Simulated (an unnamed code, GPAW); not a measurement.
## Cutoff, mesh and smearing for a 8-layer slab of Cu(100)

Aim: the settings at which the work function of a 8-layer slab of Cu(100) stops moving.

Program: GPAW 26.7.0 and the unnamed code. Level of theory: unnamed-code plane waves; slab in vacuum with a dipole correction, relaxation, in the first sound run; inputs show where later runs differ. Results are calculated unless marked as measured.

### Step 1. The structure

The cell holds 8 atoms: 8 Cu. Cell: a = 2.553 Å, b = 2.553 Å, c = 26.635 Å, α = 90.0°, β = 90.0°, γ = 90.0°. Vacuum lies along c.

### Step 2. Relaxation

The atoms are relaxed first, since the surface dipole, and with it the work function, follows the positions of the outer layers. The lowest 4 atoms are held at bulk positions and keep their forces.

File input.yaml:

```yaml
crystal:
  lattice:
    - [2.5526554801, 0.0, 0.0]
    - [0.0, 2.5526554801, 0.0]
    - [0.0, 0.0, 26.635]
  atoms:
    - { symbol: Cu, position: [0.5, 0.5, 0.2628120894] }
    - { symbol: Cu, position: [0.0, 0.0, 0.3305800638] }
    - { symbol: Cu, position: [0.5, 0.5, 0.3983480383] }
    - { symbol: Cu, position: [0.0, 0.0, 0.4661160128] }
    - { symbol: Cu, position: [0.5, 0.5, 0.5338839872] }
    - { symbol: Cu, position: [0.0, 0.0, 0.6016519617] }
    - { symbol: Cu, position: [0.5, 0.5, 0.6694199362] }
    - { symbol: Cu, position: [0.0, 0.0, 0.7371879106] }
kpoints:
  mp_grid: { grid: [12, 12, 1] }
hamiltonian:
  xc: pbe
scf:
  occupations: { method: fermi_dirac, width: 0.1 }
efield:
  axis: 3
  dipole_correction: true
  ramp_width: 0.05
relax:
  f_tol: 0.02
  max_steps: 60
  constraints: [{ sites: [0, 1, 2, 3] }]
output:
  write_potential: true
  write_density: true
  volumetric_format: npy
```

Started as:

```sh
$ dft run input.yaml --threads 4 --pin off --max-ram 8192MiB --backend cpu --events-out ev --progress --plain --runs-dir out
```

Numbers of over 12 decimals in the logs are rounded to 6 here.

Log:

```text
Engine: dft, x86_64-unknown-linux-gnu
Pseudopotentials: kind: paw
Pseudopotential: Cu, paw, valence charge 19, recommended cutoff 420 eV (normal), Cu.paw
Functional definition: PBE
  parameter kappa = 0.804
  parameter beta = 0.066725
  exchange = pbe_x(kappa = kappa, mu = beta*pi^2/3)
  correlation = pbe_c(beta = beta)
Crystal: 8 atoms, lattice volume = 173.555 Å³
Basis set: ecut = 420 eV, 3397 PW (Γ), exchange–correlation on 36×36×360 points (8 copies of the dense FFT grid, shifted against one another)
Bands: 92, of which v1, the nominal top of the filled ones, is band 76 counted from 1 (75 counted from 0)
Symmetry: 8 space group operations
k-points: 28 of 144
Non-local potential: Cu, projectors of the file, l = 0: 3, l = 1: 2, l = 2: 3, l = 3: 1
PAW form: soft (Blöchl's): semilocal exchange-correlation on the pseudo side does not see the compensation charge
PAW one-centre angular grid: Cu, 590 points (default); XC on 64 Gauss nodes
Initial density: superposition of atomic densities (neutral atoms: chi_scale 0, normalization atom), corrected by the library's trained network
Initial wavefunctions: pseudopotential atomic-orbital guess
Functional: x = pbe(κ = 0.804, μ = 0.219515), c = pbe(β = 0.066725)
SCF iter   1: F=—  HF=-53000.200781 eV  |F-HF|=—  |Δ(HF+E_count)|=         —  Δρ=2.37e-3  dr2=8.49e-2  ethr=1.77e-3  p=0.000 e·Å  D=1.98e-13 V/Å  ΔV_dip=-0.00 eV  dr2_dipole=4.23e-8  V_vac-E_F(+/−)=4.42/4.42 eV  ⟨swp⟩=6.5  Hψ=10089  notcnv=0  defer=69
efield: sawtooth ramp at fractional position 0.9750 (placed from the atoms, in the widest stretch of the axis that holds none; the zero of the levels goes with the place), width 0.0500; the density the first Hamiltonian is built on has a dipole p = 0.000 e·Å; the dipole correction subtracts the counter field D = 1.98e-13 V/Å, which shifts the + side's vacuum level by -0.00 eV against the − side's; the planar-averaged density in the ramp window peaks in size at 6.1e-5 e/Å³
preconditioner: auto → LDOS  [metal: Δε(μ)=0.029 eV  Ē_g=9.058 eV  σ=0.100 eV  W_gap=0.07  n_scr=58 (ndim 8)  ℏωp=26.4 eV  f_vac=0.428  D(μ)=3.34/eV (n_scr^D=14)  β→1.0]
SCF iter   2: F=—  HF=-53000.199659 eV  |F-HF|=—  |Δ(HF+E_count)|=   1.12e-3  Δρ=1.88e-3  dr2=5.79e-3  ethr=5.59e-5  p=0.000 e·Å  D=3.54e-5 V/Å  ΔV_dip=-0.00 eV  dr2_dipole=3.40e-8  V_vac-E_F(+/−)=4.58/4.58 eV  ⟨swp⟩=2.4  Hψ=3744  notcnv=0  defer=140
SCF iter   3: F=—  HF=-53000.200863 eV  |F-HF|=—  |Δ(HF+E_count)|=   1.20e-3  Δρ=2.46e-3  dr2=6.12e-3  ethr=3.81e-6  p=-0.000 e·Å  D=-2.44e-7 V/Å  ΔV_dip=0.00 eV  dr2_dipole=3.49e-6  V_vac-E_F(+/−)=4.55/4.55 eV  ⟨swp⟩=2.4  Hψ=4534  notcnv=0  defer=140
SCF iter   4: F=—  HF=-53000.199961 eV  |F-HF|=—  |Δ(HF+E_count)|=   9.02e-4  Δρ=1.21e-3  dr2=1.89e-3  ethr=3.81e-6  p=0.000 e·Å  D=2.26e-6 V/Å  ΔV_dip=-0.00 eV  dr2_dipole=1.84e-6  V_vac-E_F(+/−)=4.57/4.57 eV  ⟨swp⟩=2.0  Hψ=3982  notcnv=0  defer=140
SCF iter   5: F=—  HF=-53000.199639 eV  |F-HF|=—  |Δ(HF+E_count)|=   3.23e-4  Δρ=2.33e-4  dr2=7.67e-5  ethr=1.24e-6  p=0.000 e·Å  D=2.82e-5 V/Å  ΔV_dip=-0.00 eV  dr2_dipole=3.05e-7  V_vac-E_F(+/−)=4.58/4.58 eV  ⟨swp⟩=2.0  Hψ=3511  notcnv=0  defer=140
SCF iter   6: F=-53000.199627 eV  HF=-53000.199629 eV  |F-HF|=1.96e-6  |Δ(HF+E_count)|=   9.92e-6  Δρ=6.53e-5  dr2=4.58e-6  ethr=6.58e-9  p=-0.000 e·Å  D=-1.19e-5 V/Å  ΔV_dip=0.00 eV  dr2_dipole=7.14e-8  V_vac-E_F(+/−)=4.58/4.58 eV  ⟨swp⟩=10.6  Hψ=23821  notcnv=0
SCF 1 converged in 6 iterations: F = -53000.199627 eV  dr2 = 4.58e-6
  Residual-converged pass: ⟨swp⟩=1.0  Hψ=2689  notcnv=0  max |occ|·‖R‖ = 7.0e-9 eV (tolerance 1.0e-8 eV)  dr2=4.58e-6  dr2_onsite=1.99e-6  max |Δocc| = 6.2e-12
  greatest PAW one-centre occupation: 1.000 electrons in one spin orbital (limit 2), on the Cu atom at site 0 (counted from 0), in its partial waves of l = 0
relax step   1: F+E_penalty+E_count = -53000.19962689 eV  Δ(F+E_penalty+E_count) = +0.000e0 eV  max|allowed force component| = 2.209e-1 eV/Å  Δτ_max = 0.0000 Å  (6 SCF iters, dr2 threshold 1.00e-5 eV, accepted)
Initial density: handed on by an earlier stage of this run
Initial wavefunctions: those handed on with the density
iter 1 solved again at ethr=4.07e-6 eV; its pass at ethr=3.10e-3 eV (dr2=6.19e-3 eV) is discarded
SCF iter   1: F=—  HF=-53000.206353 eV  |F-HF|=—  |Δ(HF+E_count)|=         —  Δρ=2.51e-3  dr2=6.09e-3  ethr=4.07e-6  p=-0.000 e·Å  D=-1.19e-5 V/Å  ΔV_dip=0.00 eV  dr2_dipole=9.67e-6  V_vac-E_F(+/−)=4.58/4.58 eV  ⟨swp⟩=2.8  Hψ=8182  notcnv=0  defer=188
efield: sawtooth ramp at fractional position 0.9750 (handed on by an earlier solve), width 0.0500; the density the first Hamiltonian is built on has a dipole p = -0.000 e·Å; the dipole correction subtracts the counter field D = -1.19e-5 V/Å, which shifts the + side's vacuum level by +0.00 eV against the − side's; the planar-averaged density in the ramp window peaks in size at 1.5e-5 e/Å³
preconditioner: auto → LDOS  [metal: Δε(μ)=0.019 eV  Ē_g=9.109 eV  σ=0.100 eV  W_gap=0.05  n_scr=58 (ndim 8)  ℏωp=26.4 eV  f_vac=0.428  D(μ)=3.32/eV (n_scr^D=14)  β→1.0]
SCF iter   2: F=—  HF=-53000.203909 eV  |F-HF|=—  |Δ(HF+E_count)|=   2.44e-3  Δρ=1.35e-3  dr2=3.69e-3  ethr=4.01e-6  p=0.001 e·Å  D=1.17e-3 V/Å  ΔV_dip=-0.03 eV  dr2_dipole=7.97e-4  V_vac-E_F(+/−)=4.55/4.58 eV  ⟨swp⟩=2.0  Hψ=4394  notcnv=0  defer=188
SCF iter   3: F=—  HF=-53000.203917 eV  |F-HF|=—  |Δ(HF+E_count)|=   7.59e-6  Δρ=1.83e-3  dr2=3.75e-3  ethr=2.43e-6  p=-0.000 e·Å  D=-2.32e-4 V/Å  ΔV_dip=0.01 eV  dr2_dipole=1.31e-4  V_vac-E_F(+/−)=4.59/4.58 eV  ⟨swp⟩=2.1  Hψ=4458  notcnv=0  defer=188
SCF iter   4: F=—  HF=-53000.203310 eV  |F-HF|=—  |Δ(HF+E_count)|=   6.07e-4  Δρ=4.53e-4  dr2=2.82e-4  ethr=2.43e-6  p=0.000 e·Å  D=7.75e-5 V/Å  ΔV_dip=-0.00 eV  dr2_dipole=3.25e-5  V_vac-E_F(+/−)=4.58/4.58 eV  ⟨swp⟩=2.0  Hψ=3255  notcnv=0  defer=188
SCF iter   5: F=—  HF=-53000.203294 eV  |F-HF|=—  |Δ(HF+E_count)|=   1.59e-5  Δρ=3.07e-4  dr2=1.23e-4  ethr=1.85e-7  p=0.000 e·Å  D=2.17e-4 V/Å  ΔV_dip=-0.01 eV  dr2_dipole=1.81e-5  V_vac-E_F(+/−)=4.58/4.58 eV  ⟨swp⟩=2.1  Hψ=3673  notcnv=0  defer=188
SCF iter   6: F=—  HF=-53000.203274 eV  |F-HF|=—  |Δ(HF+E_count)|=   1.95e-5  Δρ=5.41e-5  dr2=5.35e-6  ethr=8.10e-8  p=0.000 e·Å  D=2.08e-4 V/Å  ΔV_dip=-0.01 eV  dr2_dipole=1.53e-6  V_vac-E_F(+/−)=4.58/4.58 eV  ⟨swp⟩=2.0  Hψ=3503  notcnv=0  defer=188
SCF iter   7: F=-53000.203274 eV  HF=-53000.203275 eV  |F-HF|=8.08e-7  |Δ(HF+E_count)|=   6.15e-7  Δρ=2.29e-5  dr2=8.65e-7  ethr=2.01e-9  p=0.000 e·Å  D=2.23e-4 V/Å  ΔV_dip=-0.01 eV  dr2_dipole=1.88e-7  V_vac-E_F(+/−)=4.58/4.58 eV  ⟨swp⟩=11.3  Hψ=23405  notcnv=0
[...]
preconditioner: auto → LDOS  [metal: Δε(μ)=0.016 eV  Ē_g=9.092 eV  σ=0.100 eV  W_gap=0.04  n_scr=58 (ndim 8)  ℏωp=26.4 eV  f_vac=0.426  D(μ)=3.31/eV (n_scr^D=14)  β→1.0]
SCF iter   2: F=—  HF=-53000.207349 eV  |F-HF|=—  |Δ(HF+E_count)|=   6.45e-3  Δρ=2.19e-3  dr2=1.09e-2  ethr=1.12e-5  p=0.002 e·Å  D=2.03e-3 V/Å  ΔV_dip=-0.05 eV  dr2_dipole=3.81e-3  V_vac-E_F(+/−)=4.53/4.59 eV  ⟨swp⟩=2.1  Hψ=5098  notcnv=0  defer=188
SCF iter   3: F=—  HF=-53000.207305 eV  |F-HF|=—  |Δ(HF+E_count)|=   4.39e-5  Δρ=2.85e-3  dr2=9.74e-3  ethr=7.18e-6  p=-0.000 e·Å  D=-4.88e-5 V/Å  ΔV_dip=0.00 eV  dr2_dipole=9.48e-4  V_vac-E_F(+/−)=4.59/4.59 eV  ⟨swp⟩=2.4  Hψ=4478  notcnv=0  defer=188
SCF iter   4: F=—  HF=-53000.205722 eV  |F-HF|=—  |Δ(HF+E_count)|=   1.58e-3  Δρ=2.11e-4  dr2=4.92e-4  ethr=6.41e-6  p=0.001 e·Å  D=6.42e-4 V/Å  ΔV_dip=-0.02 eV  dr2_dipole=3.23e-4  V_vac-E_F(+/−)=4.57/4.58 eV  ⟨swp⟩=2.0  Hψ=3928  notcnv=0  defer=188
SCF iter   5: F=—  HF=-53000.205763 eV  |F-HF|=—  |Δ(HF+E_count)|=   4.12e-5  Δρ=5.54e-4  dr2=3.81e-4  ethr=3.23e-7  p=0.001 e·Å  D=6.35e-4 V/Å  ΔV_dip=-0.02 eV  dr2_dipole=5.47e-5  V_vac-E_F(+/−)=4.57/4.58 eV  ⟨swp⟩=2.6  Hψ=4444  notcnv=0  defer=188
SCF iter   6: F=—  HF=-53000.205699 eV  |F-HF|=—  |Δ(HF+E_count)|=   6.42e-5  Δρ=9.75e-5  dr2=1.11e-5  ethr=2.51e-7  p=0.001 e·Å  D=5.76e-4 V/Å  ΔV_dip=-0.02 eV  dr2_dipole=3.82e-7  V_vac-E_F(+/−)=4.57/4.58 eV  ⟨swp⟩=2.0  Hψ=3794  notcnv=0  defer=188
SCF iter   7: F=-53000.205700 eV  HF=-53000.205699 eV  |F-HF|=6.59e-7  |Δ(HF+E_count)|=   2.30e-7  Δρ=2.63e-5  dr2=1.04e-6  ethr=8.28e-10  p=0.001 e·Å  D=6.16e-4 V/Å  ΔV_dip=-0.02 eV  dr2_dipole=8.27e-8  V_vac-E_F(+/−)=4.57/4.58 eV  ⟨swp⟩=10.0  Hψ=22484  notcnv=0
SCF 3 converged in 7 iterations: F = -53000.205700 eV  dr2 = 1.04e-6
relax step   3: F+E_penalty+E_count = -53000.20569991 eV  Δ(F+E_penalty+E_count) = -2.426e-3 eV  max|allowed force component| = 2.766e-3 eV/Å  Δτ_max = 0.0510 Å  (7 SCF iters, dr2 threshold 1.26e-6 eV, accepted)
iter 1 solved again at ethr=6.82e-10 eV; its pass at ethr=3.10e-3 eV (dr2=1.04e-6 eV) is discarded
SCF iter   1: F=—  HF=-53000.205697 eV  |F-HF|=—  |Δ(HF+E_count)|=         —  Δρ=2.63e-5  dr2=1.04e-6  ethr=6.82e-10  p=0.001 e·Å  D=6.16e-4 V/Å  ΔV_dip=-0.02 eV  dr2_dipole=8.00e-8  V_vac-E_F(+/−)=4.57/4.58 eV  ⟨swp⟩=1.0  Hψ=6230  notcnv=0  defer=188
efield: sawtooth ramp at fractional position 0.9750 (handed on by an earlier solve), width 0.0500; the density the first Hamiltonian is built on has a dipole p = 0.001 e·Å; the dipole correction subtracts the counter field D = 6.16e-4 V/Å, which shifts the + side's vacuum level by -0.02 eV against the − side's; the planar-averaged density in the ramp window peaks in size at 5.9e-6 e/Å³
preconditioner: auto → LDOS  [metal: Δε(μ)=0.017 eV  Ē_g=9.073 eV  σ=0.100 eV  W_gap=0.04  n_scr=58 (ndim 8)  ℏωp=26.4 eV  f_vac=0.426  D(μ)=3.31/eV (n_scr^D=14)  β→1.0]
SCF iter   2: F=—  HF=-53000.205701 eV  |F-HF|=—  |Δ(HF+E_count)|=   4.83e-6  Δρ=5.19e-5  dr2=2.66e-6  ethr=6.82e-10  p=0.001 e·Å  D=6.48e-4 V/Å  ΔV_dip=-0.02 eV  dr2_dipole=4.91e-8  V_vac-E_F(+/−)=4.56/4.58 eV  ⟨swp⟩=2.1  Hψ=4496  notcnv=0  defer=188
SCF iter   3: F=—  HF=-53000.205701 eV  |F-HF|=—  |Δ(HF+E_count)|=   4.68e-7  Δρ=2.37e-5  dr2=7.79e-7  ethr=6.82e-10  p=0.001 e·Å  D=6.46e-4 V/Å  ΔV_dip=-0.02 eV  dr2_dipole=1.05e-7  V_vac-E_F(+/−)=4.56/4.58 eV  ⟨swp⟩=2.0  Hψ=4489  notcnv=0  defer=188
SCF iter   4: F=—  HF=-53000.205701 eV  |F-HF|=—  |Δ(HF+E_count)|=   6.76e-8  Δρ=1.21e-5  dr2=1.66e-7  ethr=5.13e-10  p=0.001 e·Å  D=6.52e-4 V/Å  ΔV_dip=-0.02 eV  dr2_dipole=9.06e-9  V_vac-E_F(+/−)=4.56/4.58 eV  ⟨swp⟩=2.2  Hψ=3352  notcnv=0  defer=188
SCF iter   5: F=-53000.205701 eV  HF=-53000.205701 eV  |F-HF|=2.33e-10  |Δ(HF+E_count)|=   3.17e-8  Δρ=2.86e-6  dr2=1.21e-8  ethr=6.58e-11  p=0.001 e·Å  D=6.53e-4 V/Å  ΔV_dip=-0.02 eV  dr2_dipole=2.41e-9  V_vac-E_F(+/−)=4.56/4.58 eV  ⟨swp⟩=10.0  Hψ=18220  notcnv=0
SCF 4 converged in 5 iterations: F = -53000.205701 eV  dr2 = 1.21e-8
relax step   4: F+E_penalty+E_count = -53000.20570082 eV  Δ(F+E_penalty+E_count) = -9.132e-7 eV  max|allowed force component| = 2.805e-3 eV/Å  Δτ_max = 0.0000 Å  (5 SCF iters, accepted)
NSCF: frozen V_eff on 28 k-points
the band table was solved once a step of the walk had ended and its energy, with any forces and stress, was formed, with the checks that follow a solve (12876 applications of the Hamiltonian). They found nothing against the state; the energy, forces and stress were not computed again (output.eigenvalues in the input reference)
WARN: The output density's exchange-correlation potential varies sharply where the density is thin. Do not read a vacuum level from v_tot or v_xc, or from such a field of the output density. On a cell that repeats whose density bears no net charge and no dipole along the vacuum's axis use v_es (v_loc + v_h of the components); under efield.dipole_correction with no amplitude use v_es + v_field, which holds any externa [...]
SCF converged after 5 iterations
Free energy (F): -53000.205701 eV
Harris-Foulkes:  -53000.205701 eV  (|F-HF|=2.33e-10)
Internal energy: -53000.103128 eV  (E = F + TS)
E sigma→0 (E₀):  -53000.154414 eV
Entropy (-TS):   -0.102573 eV (-12.822 meV/atom)
Fermi energy:    7.077147 eV
Dipole field:    D = 0.000582 V/Å  (p = 0.000558 e·Å, saw-weighted, corrected)
Work function:   Φ+ = 4.5657 eV   Φ− = 4.5813 eV
Levels:          The Fermi level and band energies are counted from a zero that moves with the ramp; work functions are not
--- Per-component energies (eV) ---
  E_band       = -4328.306798
  E_kinetic    = 2397.890876
  E_local      = -330751.633517  (includes V_loc(G=0)·N_el)
  E_nonlocal   = 3125.943012
  E_hartree    = 162723.651799
  E_xc         = -713.347567
  E_vxc        = -920.266618  (∫ρ·V_xc dr)
  E_paw        = -13309.921034  (= ΣΔE_a)
  E_vpaw       = -3627.540166  (= ΣTr[D̂ρ^β])
  E_aug_tail   = 0.002309  (compensation charges beyond the density's cutoff)
  E_efield     = 0.000000  (sawtooth field / dipole correction)
  E_vefield    = -0.002330  (∫n·V_field dr)
  E_ewald      = 123527.310995
  E_smearing   = -0.102573  (= −TS)
  E_closure    = 0.000000  (closes the sum)
  Σ components = -53000.205701   (vs F -53000.205701, Δ=0.00e0)
--- Forces (eV/Å), atoms counted from 1 ---
  atom   1  Cu     0.00000000     0.00000000     0.10078288
  atom   2  Cu     0.00000000     0.00000000    -0.22185226
  atom   3  Cu     0.00000000     0.00000000     0.01410281
  atom   4  Cu     0.00000000     0.00000000     0.10539118
  atom   5  Cu     0.00000000     0.00000000    -0.00034130
  atom   6  Cu     0.00000000     0.00000000    -0.00109814
  atom   7  Cu    -0.00000000     0.00000000     0.00022604
  atom   8  Cu    -0.00000000     0.00000000     0.00280497
  max |Σ_I F_I| component: 1.62e-5 eV/Å
--- Band table (eV; the first three rows and the last of 28) ---
  k-point 0: bands = [... 72 lower, 5.5809, 5.5809, 5.6347, 5.6462, 5.6462, 5.6482, 6.2610, 7.5774, ... 12 higher]
  k-point 1: bands = [... 72 lower, 5.4730, 5.5726, 5.5802, 5.6359, 5.6499, 5.6625, 6.6509, 7.9088, ... 12 higher]
  k-point 2: bands = [... 72 lower, 5.4620, 5.5104, 5.5472, 5.6370, 5.6410, 6.1868, 7.3650, 8.6825, ... 12 higher]
  k-point 27: bands = [... 72 lower, 8.9485, 8.9485, 9.8110, 9.8110, 11.0147, 11.0147, 12.4237, 12.4237, ... 12 higher]
--- Relaxed structure (4 steps of the walk, 4 accepted, 0 SCFs on fresh bases) ---
  F+E_penalty+E_count = -53000.20570082 eV   max|allowed force component| = 2.805e-3 eV/Å
  atoms:
    - { symbol: Cu, position: [0.5, 0.5, 0.2628120894] }
    - { symbol: Cu, position: [0.0, 0.0, 0.3305800638] }
    - { symbol: Cu, position: [0.5, 0.5, 0.3983480383] }
    - { symbol: Cu, position: [0.0, 0.0, 0.4661160128] }
    - { symbol: Cu, position: [0.5, 0.5, 0.534827] }
    - { symbol: Cu, position: [0, 0.0, 0.603565] }
    - { symbol: Cu, position: [0.5, 0.5, 0.672499] }
    - { symbol: Cu, position: [0, 0.0, 0.739167] }
```

It took 27 s on 4 threads of AMD EPYC 9R14 (Zen 4), shared host; peak memory 0.88 GiB.

Relaxation path:

| step | energy less that of the first step (eV) | largest force component (eV/Å) |
| --- | --- | --- |
| 1 | 0.0000 | 0.2209 |
| 2 | -0.0036 | 0.1419 |
| 3 | -0.0061 | 0.0028 |
| 4 | -0.0061 | 0.0028 |

Forces are held to the 8 operations that the run works with; a distortion that breaks them can't arise in this run.

The atoms that moved most (Å):

| atom | dx | dy | dz | length |
| --- | --- | --- | --- | --- |
| Cu7 | 0.000 | 0.000 | 0.082 | 0.082 |
| Cu8 | 0.000 | 0.000 | 0.053 | 0.053 |
| Cu6 | 0.000 | 0.000 | 0.051 | 0.051 |
| Cu5 | 0.000 | 0.000 | 0.025 | 0.025 |

This step gave:

```yaml
free_energy: -53000.2057 eV
smearing_term_ts: 0.1026 eV
symmetry_operations: 8
upper_work_function: 4.566 eV
lower_work_function: 4.581 eV
dipole_along_the_normal: 5.58e-4 e·Å
dipole_field: 5.82e-4 V/Å
vacuum_level_above: 11.64 eV
vacuum_level_below: 11.66 eV
```

The electrostatic potential energy of an electron (with the applied field's), less the Fermi level, planar mean oscillates, so the rows of the table below give means over windows of 1.78 Å about each position, cut where the curve ends. Its maxima inside the range that stand out by 2 % of the span (Å: eV): 7.8: -1.98, 9.8: -2.09, 11.5: -1.94, 13.3: -1.63, 15.1: -1.83, 17.0: -1.59, 18.8: -2.16. Its minima: 7.0: -14.3, 8.7: -14.6, 10.7: -14.6, 12.4: -14.6, 14.2: -14.6, 16.1: -14.5, 17.9: -14.7, 19.7: -14.4.

Table of electrostatic potential energy of an electron (with the applied field's), less the Fermi level, planar mean by z; means over each step:

| z (Å) | electrostatic potential energy of an electron (with the applied field's), less the Fermi level, planar mean (eV) |
| --- | --- |
| 0.89 | 4.58 |
| 2.67 | 4.58 |
| 4.45 | 4.47 |
| 6.23 | -3.74 |
| 8.01 | -8.65 |
| 9.79 | -8.74 |
| 11.57 | -8.72 |
| 13.35 | -8.46 |
| 15.13 | -8.44 |
| 16.91 | -8.42 |
| 18.69 | -8.94 |
| 20.47 | -3.63 |
| 22.25 | 4.45 |
| 24.03 | 4.56 |
| 25.81 | 4.57 |

Valence density, planar mean against z:

| z (Å) | valence density, planar mean (e/Å³) |
| --- | --- |
| 3.5 | 1.7e-4 |
| 4.0 | 6.3e-4 |
| 4.5 | 0.00224 |
| 5.0 | 0.00796 |
| 5.5 | 0.0285 |
| 6.0 | 0.109 |
| 6.5 | 0.813 |
| 7.0 | 3.95 |
| 7.5 | 0.910 |
| 8.0 | 0.331 |
| 8.5 | 2.09 |
| 9.0 | 3.00 |
| 9.5 | 0.426 |
| 10.0 | 0.576 |
| 10.5 | 3.71 |
| 11.0 | 1.47 |
| 11.5 | 0.319 |
| 12.0 | 1.28 |
| 12.5 | 3.73 |
| 13.0 | 0.616 |
| 13.5 | 0.373 |
| 14.0 | 2.59 |
| 14.5 | 2.48 |
| 15.0 | 0.366 |
| 15.5 | 0.641 |
| 16.0 | 3.84 |
| 16.5 | 1.27 |
| 17.0 | 0.299 |
| 17.5 | 1.32 |
| 18.0 | 3.71 |
| 18.5 | 0.595 |
| 19.0 | 0.455 |
| 19.5 | 3.10 |
| 20.0 | 1.99 |
| 20.5 | 0.206 |
| 21.0 | 0.0461 |
| 21.5 | 0.0129 |
| 22.0 | 0.00359 |
| 22.5 | 0.00101 |
| 23.0 | 2.8e-4 |

The relaxation lowered the energy of the cell by 0.00607 eV.

[end of part 1 of 3]

[Logs are printed without paths, hosts, clocks, repeated set-up lines and the standing remarks that a program may print on its own settings, such as how far it seeks lower states.]

[Hosts, paths, dates, database ids (printed as entryN), source tags and the programs' standing remarks are cut or masked in the printed files.]
